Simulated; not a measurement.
# 1 ML Co on Ta(110), 1 substrate layers: exchange against strain, a fit and a prediction

How does one exchange coupling of 1 ML Co on Ta(110), 1 substrate layers follow strain? One row of the series is withheld as a test of the fit.

Program: an electronic-structure code. Level of theory: LDA; plane-wave spin-polarised DFT, collinear, PAW, exchange couplings from one run's states; PAW set soft_1. Results are calculated unless marked as measured.

### 1. Set-up

The cell holds 2 atoms: 1 Ta and 1 Co. Cell: a = 2.860 Å, b = 2.860 Å, c = 16.111 Å, α = 90.0°, β = 90.0°, γ = 109.5°. pseudomorphic film on a typed substrate lattice, hard-sphere layer spacings, unrelaxed, 14 A of vacuum. Vacuum lies along c.

### 2. The reference run

File input.yaml:

```yaml
crystal:
  lattice:
    - [1.65128, -2.335263, 0.0]
    - [1.65128, 2.335263, 0.0]
    - [0.0, 0.0, 16.110911]
  atoms:
    - { symbol: Ta, position: [0.0, 0.0, 0.434488] }
    - { symbol: Co, position: [0.5, 0.5, 0.565512], spin: 1.5 }
magnetization:
  spin_polarized: true
kpoints:
  mp_grid: { grid: [14, 14, 1] }
  band_path:
    path:
      - [0.0, 0.0, 0.0]
      - [0.5, -0.5, 0.0]
      - [0.6250000459, -0.3749999541, 0.0]
      - [0.3749999541, 0.3749999541, 0.0]
      - [0.0, 0.0, 0.0]
      - [0.5, 0.0, 0.0]
    npoints: 11
hamiltonian:
  xc: lda
  pseudopotentials: { kind: paw, paw: { folder: soft_1 }, xc_functional: pbe }
scf:
  occupations: { method: fermi_dirac, width: 0.15 }
  lower_state_search: "off"
output:
  write_bands: true
  eigenstates:
    nscf_kmesh: { grid: [24, 24, 1] }
    top_band: c30
    exchange_couplings: { magnetic: [{ species: Co }] }
checkpoint:
  read: ground.run
```

Run with:

```sh
$ dft run input.yaml --threads 4 --pin off --max-ram 8192MiB --backend cpu --events-out ev --progress --plain --runs-dir out
```

Numbers of over 12 decimals in the logs are rounded to 6 here.

Output:

```text
[...]
k-point 0 ↑: bands = [... 11 lower, -0.9044, -0.7582, -0.7480, -0.5118, -0.0145, 0.5751, 1.9089, 3.8628, ... 2 higher]
  k-point 1 ↑: bands = [... 11 lower, -0.9641, -0.7783, -0.7065, -0.5537, 0.0481, 0.6457, 1.8659, 3.8134, ... 2 higher]
  k-point 2 ↑: bands = [... 11 lower, -1.0941, -0.7838, -0.6707, -0.6241, 0.1741, 0.7980, 1.8228, 3.7711, ... 2 higher]
  k-point 56 ↓: bands = [... 11 lower, -0.3494, 0.6968, 1.0748, 1.5107, 2.6650, 2.9808, 3.0765, 6.3505, ... 2 higher]
[key lines of the parts left out:]
SCF converged after 3 iterations
Magnetization: 1.5077 μB (15.7538 up, 14.2462 down)
Free energy (F): -14742.726989 eV
Fermi energy:    0.838991 eV
```

The job ended after 4.1 min (4 threads of Arm Neoverse V2, shared host; peak memory 1.5 GiB).

The state is ferromagnetic, the couplings are taken by the formula for constrained moments, and E = −Σ J_ij e_i·e_j over ordered pairs of unit vectors. The series follows the Co–Co pairs at 2.86 Å that are the strongest in this run. The other runs scale the plane of the sheet and the atoms with it by 1 + ε, without relaxing, and converge the same order anew.

### 3. The series

| strain ε (%) | J (meV) | mean-field temperature (K) | largest moment (μB) | cheapest rotation on the mesh | gap |
| --- | --- | --- | --- | --- | --- |
| -4 | 14.08 | 470 | 1.49 | not negative | none |
| -2 | ? | ? | ? | ? | ? |
| 0 | 11.13 | 380 | 1.55 | not negative | none |
| +2 | 9.749 | 337 | 1.58 | not negative | none |

The cheapest rotation is the lowest energy of a small turn of the moments; a negative one marks a state that is not the lowest by its couplings. Wanted: J at strain ε = -2 %.

### 4. The fit

J is a net of several terms, and no law is assured; as a first guess try a power of the distance, |J| ∝ d^(−n), a straight line of ln|J| against ln(1 + ε): ln|J| = a + b ln(1 + ε), with n = −b.

| x = ln(1 + ε) | y = ln\|J\| | x − x̄ | y − ȳ | fit |
| --- | --- | --- | --- | --- |
| -0.04082 | 2.645 | -0.0338 | 0.201 | 2.647 |
| 0 | 2.410 | 0.00701 | -0.0342 | 2.402 |
| 0.01980 | 2.277 | 0.0268 | -0.167 | 2.283 |

With x̄ = -0.007006 and ȳ = 2.444, least squares gives b = Σ(x − x̄)(y − ȳ)/Σ(x − x̄)² = -6.018 and a = ȳ − b x̄ = 2.402. At x = -0.02020 the line gives y = 2.523, so J = 12.5 meV.

### 5. Summary of results

| Property | Result |
| --- | --- |
| J predicted by the fit | 12.5 meV |
| J of the withheld run | 12.6 meV |
| mean-field temperature of the withheld run | 425 K |
| largest moment of the withheld run | 1.52 μB |
| its cheapest rotation and gap | not negative, none |

The fit predicts 12.5 meV, and the withheld run gave 12.6 meV: a miss of under 1 %. The line holds the rows used within 1 % of J. The mean exponent is n = 6.0; between neighbouring rows it runs from 5.8 to 6.7. In 4 of the 4 runs the program gave no Tyablikov temperature (low dimensional).

Caveats: Computed site moments are counted inside spheres whose size follows the cell. Atoms were strained with the cell and not relaxed. Temperatures are mean-field values for classical spins, which lie above the model's own transition. Against total energies, these couplings put the other orders at 50 meV («antiferro q=(0,1/2,0) +−», self-consistent 48) and 98 meV («antiferro q=(1/2,1/2,0) +−», self-consistent 80) a magnetic atom above «ferro +» (free energies at a smearing of 0.15 eV; pairs out to 6.6 Å, the last 1 Å of which moves the sums by up to 1.0e-4 meV; q in fractions of the reciprocal vectors of the smallest cell). The program's own search for lower states was off in the run that this rests on.

[Logs and program files are shortened in this print: banners, set-up blocks, solver, clock and traceback lines can be left out without a mark of their own.]

[Logs are printed without paths, hosts, clocks, repeated set-up lines and the standing remarks that a program may print on its own settings, such as how far it seeks lower states.]

[Hosts, paths, dates, database ids (printed as entryN), source tags and the programs' standing remarks are cut or masked in the printed files.]

[Where a cell is said to come from a database of computed structures, the database is the Materials Project.]
